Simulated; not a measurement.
# Gaps and forces of random alloy of the polar orthorhombic (Pca2_1) HfO2-TiO2 line, x = 0.5 (96 atoms) up the ladder of functionals, part 3 of 3

What does exact exchange change in random alloy of the polar orthorhombic (Pca2_1) HfO2-TiO2 line, x = 0.5 (96 atoms)?

Kohn-Sham DFT, PBE, PAW (set soft_2), plane waves.

The cell: 16 Ti, 16 Hf and 64 O. The host structure and its lattice constant were typed by rule, without a check against the phase diagram. The Brillouin zone is sampled at Γ only, in a cell whose shortest periodic width is 10 Å. No spin–orbit coupling is included.

So far. Step 5 (Functional LDA): Forces differ from the reference by 75 meV/Å r.m.s., 8.8 % of their size; the pressure by -14 GPa and the gap by -0.069 eV. Step 6 (Functional PBEsol): Forces differ from the reference by 41 meV/Å r.m.s., 4.8 % of their size; the pressure by -7.9 GPa and the gap by -0.02 eV.

## 8. What the reference run shows

The comparisons rest on this run, so its electronic structure is set out here.

Neighbours are counted within 2.82 Å (O-Hf), 2.64 Å (O-Ti).

Length of the force by element and coordination:

| element | coordination | atoms | mean length of the force (eV/Å) | spread | least | most |
| --- | --- | --- | --- | --- | --- | --- |
| Hf | all | 16 | 1.22 | 0.522 | 0.453 | 2.10 |
| O | all | 64 | 1.50 | 0.652 | 0.160 | 2.92 |
| O | 3 | 32 | 1.65 | 0.749 | 0.243 | 2.92 |
| O | 4 | 32 | 1.34 | 0.491 | 0.160 | 2.34 |
| Ti | all | 16 | 0.810 | 0.289 | 0.408 | 1.43 |

Löwdin charges by element and coordination (they lack the spilled electrons, 0.030 e an atom on average):

| element | coordination | atoms | mean charge (e) | spread | least | most |
| --- | --- | --- | --- | --- | --- | --- |
| Hf | all | 16 | 1.37 | 0.0076 | 1.35 | 1.38 |
| O | all | 64 | -0.651 | 0.0094 | -0.67 | -0.630 |
| O | 3 | 32 | -0.647 | 0.0097 | -0.67 | -0.630 |
| O | 4 | 32 | -0.655 | 0.007 | -0.668 | -0.639 |
| Ti | all | 16 | 1.42 | 0.003 | 1.41 | 1.42 |

States in the cell by windows of 1 eV, zero at the Fermi level; the larger projections on atomic orbitals stand beside the total:

| from (eV) | to (eV) | total | O p | Hf f | Ti d | Hf d |
| --- | --- | --- | --- | --- | --- | --- |
| -14 | -11 | 0.0 | 0.0 | 0.0 | 0.0 | 0.0 |
| -11 | -10 | 55.8 | 0.3 | 55.4 | 0.0 | 0.0 |
| -10 | -9 | 168.2 | 0.9 | 166.9 | 0.0 | 0.1 |
| -9 | -6 | 0.0 | 0.0 | 0.0 | 0.0 | 0.0 |
| -6 | -5 | 23.0 | 16.4 | 0.1 | 1.6 | 3.3 |
| -5 | -4 | 78.4 | 56.2 | 0.2 | 8.7 | 10.2 |
| -4 | -3 | 62.4 | 47.3 | 0.2 | 6.4 | 4.7 |
| -3 | -2 | 78.0 | 64.3 | 0.3 | 6.3 | 3.9 |
| -2 | -1 | 74.9 | 63.5 | 0.2 | 5.7 | 3.4 |
| -1 | 0 | 65.3 | 59.3 | 0.2 | 3.0 | 1.5 |
| 0 | 1 | 2.1 | 2.0 | 0.0 | 0.0 | 0.0 |
| 1 | 2 | 0.8 | 0.1 | 0.0 | 0.7 | 0.0 |
| 2 | 3 | 64.6 | 7.3 | 0.0 | 54.3 | 1.5 |
| 3 | 4 | 42.0 | 7.0 | 0.0 | 30.8 | 1.6 |
| 4 | 5 | 49.5 | 10.9 | 0.0 | 30.5 | 4.9 |

The curve was stored every 0.10 eV, coarse against its broadening of 0.08 eV, so these counts are rough.

With fixed occupations the program's Fermi level is the highest filled level; weight inside the gap is the broadening of levels at its edges.

Between -26 and -14 eV lie 128 more states.

The stored curve holds about 736 of the 992 electrons; the rest, give or take the few that broadening carries across the Fermi level, lie in deeper levels below its range.

The levels nearest the highest filled one (over half full), pooled over k-points and spins:

| level less the highest filled one (eV) | occupation |
| --- | --- |
| -0.319 | 2 |
| -0.246 | 2 |
| -0.199 | 2 |
| -0.126 | 2 |
| -0.111 | 2 |
| 0 | 2 |
| 1.99 | 0 |
| 2.03 | 0 |
| 2.06 | 0 |
| 2.08 | 0 |
| 2.14 | 0 |
| 2.17 | 0 |

Valence density in the ac plane at fractional y = 0.131, with atoms of Ti and Hf within 0.2 Å of it. It is the smooth field of the valence electrons, not physical close to the nuclei.

Ten steps, logarithmic in the rise over the least value, from '0' (0 e/Å³) to '9' (29 e/Å³), each cell a mean:
```
00001244311100000001343211100
00002688631000000014787410000
00013799740000000015899620000
01112688630000001114788510000
01111344311100011112454211100
11110000001111111110111011110
32100000001112343100000001112
65310000000125786300000000125
77410000000037998410000000036
66311100000026887311100000025
32111110000113453111110001112
00001111011100110011110111100
00001233211100000001122111000
00002577520000000002565310000
00013799740000000003677510000
01113689731000001112566410000
01111355411100011111233111000
01111111111110111110000011100
22100000001112343100000001111
65310000000025786310000000024
77510000000026998510000000036
76411100000025887411100000025
33211110001112454211110001112
00001111011110110011110111100
```
Columns run along a (10.3 Å), rows up along c (9.9 Å). Atoms in or near the plane, at fractional coordinates: Ti at (0.02, 0.13), Hf at (0.23, 0.38), Ti at (0.01, 0.63), Hf at (0.23, 0.88), Hf at (0.52, 0.13), Ti at (0.74, 0.38), Hf at (0.51, 0.63), Hf at (0.73, 0.88).

Electrostatic potential energy in the ac plane at fractional y = 0.131, with atoms of Ti and Hf within 0.2 Å of it. With pseudopotentials it is smooth inside the atoms' cores, unlike the true potential.

Values in eV, 13 rows by 16 columns, each cell a mean:
```
 16  15   3 -16 -13   8  16  17  16  15   5 -14 -11   8  16  17
 18  14  -7 -24 -24   1  16  18  18  14  -6 -24 -24   0  16  18
 16  15   8  -7  -5  11  17  17  15  15   7  -9  -6  10  17  17
 -4   7  15  15  15  17  14   1  -7   5  14  14  15  17  14   4
-26 -10  14  18  18  17   7 -21 -23 -14  12  18  18  18  10 -18
-14   2  15  17  18  17  12  -9 -18  -2  14  17  18  18  14  -4
 14  15  13   6   7  14  16  14  12  14  14   8   8  15  17  15
 18  15  -3 -23 -22   3  16  18  18  16   3 -22 -21   4  17  18
 18  15  -2 -22 -21   4  16  18  18  16   5 -19 -18   6  17  18
 12  13  12   5   7  14  16  12   9  13  14   9  10  15  17  15
-19  -5  13  16  17  17  11 -12 -21  -8  13  17  18  18  13  -7
-26 -12  13  17  18  17   9 -19 -23 -14  12  17  18  18  12 -14
  1   9  14  13  14  16  15   6  -2   7  14  14  15  16  16   8
```
Columns run along a (10.3 Å; values clipped at the 3rd and 97th percentile), rows up along c (9.9 Å). Atoms in or near the plane, at fractional coordinates: Ti at (0.02, 0.13), Hf at (0.23, 0.38), Ti at (0.01, 0.63), Hf at (0.23, 0.88), Hf at (0.52, 0.13), Ti at (0.74, 0.38), Hf at (0.51, 0.63), Hf at (0.73, 0.88).

Mean Löwdin charges: Hf +1.37, O -0.65, Ti +1.42 e. The largest share in the top eV of filled states is O p (92 % of the projected weight), and in the lowest eV of empty states Ti d (85 % of the projected weight).

## 9. Distances and neighbours

Bonds and neighbours are counted at the geometry of the runs.

Density 7.70 g/cm³, 10.44 Å³ an atom.

Pair distribution functions g(r), in bins of 0.2 Å:

| r (Å) | total | O-O | O-Hf | O-Ti | Hf-Hf | Hf-Ti | Ti-Ti |
| --- | --- | --- | --- | --- | --- | --- | --- |
| 1.90 | 0.56 | 0.00 | 0.91 | 1.60 | 0.00 | 0.00 | 0.00 |
| 2.10 | 3.16 | 0.00 | 7.44 | 6.74 | 0.00 | 0.00 | 0.00 |
| 2.30 | 0.69 | 0.00 | 1.57 | 1.56 | 0.00 | 0.00 | 0.00 |
| 2.50 | 1.16 | 2.61 | 0.00 | 0.00 | 0.00 | 0.00 | 0.00 |
| 2.70 | 1.60 | 3.60 | 0.00 | 0.00 | 0.00 | 0.00 | 0.00 |
| 2.90 | 0.38 | 0.85 | 0.00 | 0.00 | 0.00 | 0.00 | 0.00 |
| 3.10 | 0.58 | 0.65 | 0.64 | 0.65 | 0.00 | 0.00 | 0.00 |
| 3.30 | 0.67 | 0.68 | 0.03 | 0.03 | 3.88 | 2.92 | 3.05 |
| 3.50 | 1.50 | 1.43 | 1.00 | 1.00 | 3.15 | 3.73 | 4.67 |
| 3.70 | 0.98 | 0.75 | 0.46 | 0.46 | 3.93 | 4.26 | 3.25 |
| 3.90 | 1.16 | 0.93 | 1.37 | 1.46 | 0.84 | 1.17 | 0.85 |
| 4.10 | 1.56 | 1.11 | 2.44 | 2.38 | 0.00 | 0.00 | 0.00 |
| 4.30 | 0.81 | 0.10 | 1.74 | 1.70 | 0.00 | 0.00 | 0.00 |
| 4.50 | 0.66 | 0.53 | 0.92 | 0.98 | 0.00 | 0.00 | 0.00 |
| 4.70 | 0.83 | 1.14 | 0.82 | 0.66 | 0.00 | 0.00 | 0.00 |
| 4.90 | 0.89 | 1.04 | 0.39 | 0.52 | 2.17 | 1.79 | 2.29 |
| 5.10 | 1.24 | 1.95 | 0.64 | 0.57 | 0.60 | 1.42 | 0.47 |
| 5.30 | 0.72 | 0.61 | 1.02 | 1.02 | 0.00 | 0.00 | 0.00 |
| 5.50 | 1.25 | 1.11 | 1.73 | 1.70 | 0.00 | 0.00 | 0.00 |
| 5.70 | 1.09 | 1.47 | 0.96 | 1.01 | 0.00 | 0.00 | 0.00 |
| 5.90 | 0.79 | 0.93 | 0.27 | 0.23 | 2.31 | 2.57 | 1.86 |
| 6.10 | 1.16 | 0.90 | 0.88 | 0.90 | 3.04 | 3.06 | 3.71 |
| 6.30 | 0.95 | 0.90 | 0.86 | 0.88 | 1.52 | 1.31 | 1.51 |
| 6.50 | 0.94 | 0.56 | 1.29 | 1.33 | 1.11 | 0.97 | 0.89 |
| 6.70 | 0.91 | 0.66 | 1.36 | 1.39 | 0.00 | 0.07 | 0.00 |
| 6.90 | 0.84 | 0.88 | 0.89 | 0.78 | 0.52 | 0.80 | 0.57 |
| 7.10 | 1.52 | 1.84 | 0.99 | 1.04 | 1.97 | 2.62 | 1.91 |
| 7.30 | 0.81 | 0.79 | 1.02 | 1.02 | 0.00 | 0.06 | 0.00 |

Bonds by pair of elements; cutoffs follow the first minimum of g(r), held within bounds set by covalent radii, and pairs that aren't listed don't count as bonded:

| pair A-B | cutoff (Å) | bonds | mean length (Å) | spread (Å) | shortest (Å) | B about A | A about B |
| --- | --- | --- | --- | --- | --- | --- | --- |
| O-Hf | 2.82 | 112 | 2.10 | 0.078 | 1.93 | 1.75 | 7 |
| O-Ti | 2.64 | 112 | 2.10 | 0.084 | 1.95 | 1.75 | 7 |

How many atoms have how many bonded neighbours:

| element | mean | 3 | 4 | 7 |
| --- | --- | --- | --- | --- |
| Hf | 7 | 0 | 0 | 16 |
| O | 3.5 | 32 | 32 | 0 |
| Ti | 7 | 0 | 0 | 16 |

For some of the pairs, g(r) has its first main peak near 2.69 Å (O-O), 2.09 Å (O-Hf), 2.09 Å (O-Ti) and 3.42 Å (Ti-Ti). With the cutoffs above, all Hf atoms have 7, 50 % of O atoms have 3 and as many 4 and all Ti atoms have 7 bonded neighbours.

Local excerpt of 12 atoms (numbers count through the whole input) about O81, picked at random; x, y, z are measured from there.

| atom | x | y | z | distance (Å) | bonds | Löwdin charge (e) | Fx | Fy | Fz (eV/Å) |
| --- | --- | --- | --- | --- | --- | --- | --- | --- | --- |
| O81 | 0.00 | 0.00 | 0.00 | 0.00 | 4 | -0.66 | -0.01 | -0.44 | -1.31 |
| Hf75 | -0.97 | 1.34 | 1.22 | 2.05 | 7 | 1.37 | -1.42 | -0.72 | 0.49 |
| Ti88 | -1.35 | -0.96 | -1.24 | 2.07 | 7 | 1.41 | -0.25 | -0.48 | -0.13 |
| Ti86 | 1.23 | 1.38 | -1.22 | 2.22 | 7 | 1.41 | -0.30 | -0.14 | -0.83 |
| Hf25 | 1.58 | -0.96 | 1.25 | 2.23 | 7 | 1.37 | -0.19 | -0.15 | -0.89 |
| O79 | 0.69 | 2.32 | 0.46 | 2.46 | 3 | -0.64 | 1.73 | 1.27 | 0.04 |
| O84 | 0.22 | 0.00 | 2.47 | 2.48 | 4 | -0.66 | 0.34 | 0.65 | 1.64 |
| O96 | 0.25 | 0.01 | -2.47 | 2.49 | 4 | -0.66 | 0.13 | 0.38 | 1.33 |
| O83 | -2.55 | 0.35 | 0.04 | 2.57 | 4 | -0.66 | -1.09 | -0.41 | -0.80 |
| O35 | 2.59 | 0.37 | -0.02 | 2.61 | 4 | -0.67 | -0.52 | 1.34 | 0.09 |
| O55 | 0.70 | -2.59 | 0.49 | 2.73 | 3 | -0.66 | -0.44 | -1.53 | -0.78 |
| O77 | -1.89 | -1.98 | 0.49 | 2.78 | 3 | -0.66 | 0.44 | -0.37 | 0.28 |

The column of bonds counts only the pairs O-Hf within 2.82 Å, O-Ti within 2.64 Å; other neighbours, such as metal atoms beside each other in a compound, aren't counted, and periodic images can show an atom twice.

## 10. Outcome

```yaml
free_energy_per_atom: -3416.5814 eV/atom
density: 7.695 g/cm³
pressure: 4.404 GPa
r_m_s_force_component: 0.8559 eV/Å
spacing_of_highest_filled_and_lowest_empty_level: 1.987 eV
wall_time_of_the_5_dft_runs: 4.7 min
```

In words: In order of size, the gap is 1.92 eV (LDA), 1.97 eV (PBEsol), 1.99 eV (PBE), 2.30 eV (r2SCAN) and 3.48 eV (HSE06). Among the changes of functional, dispersion, potentials or spin set against this reference, functional HSE06 moves the forces most, by 106 meV/Å r.m.s. (12 %). The gap changes by +1.49 eV with HSE06.

The highest filled and lowest empty levels differ by 1.99 eV at Γ alone; the mesh holds the band edges only if they fold onto it, so the gap at this level can be narrower or closed. With the cutoffs above, all Hf atoms have 7, 50 % of O atoms have 3 and as many 4 and all Ti atoms have 7 bonded neighbours.

**Limits.** The geometry was built by rule, was displaced at random and isn't relaxed at this level: its force components are 0.86 eV/Å r.m.s. The pressure of 4.4 GPa belongs to a cell and atoms that aren't relaxed at this level.

Measured cost of this study's runs, whether or not they are used above (SCF and DOS, HfTiO4, 96 atoms, k-mesh 1×1×1), all on 4 threads of AMD EPYC 9B45 (Zen 5), shared host:

| level | cutoff | wall time |
| --- | --- | --- |
| PBE | 420 eV | 11 s |
| HSE06 | 420 eV | 3.7 min |
| r2SCAN | 500 eV | 24 s |
| LDA | 420 eV | 11 s |
| PBEsol | 420 eV | 12 s |

[Logs are printed without paths, hosts, clocks, repeated set-up lines and the standing remarks that a program may print on its own settings, such as how far it seeks lower states.]

[Hosts, paths, dates, database ids (printed as entryN), source tags and the programs' standing remarks are cut or masked in the printed files.]
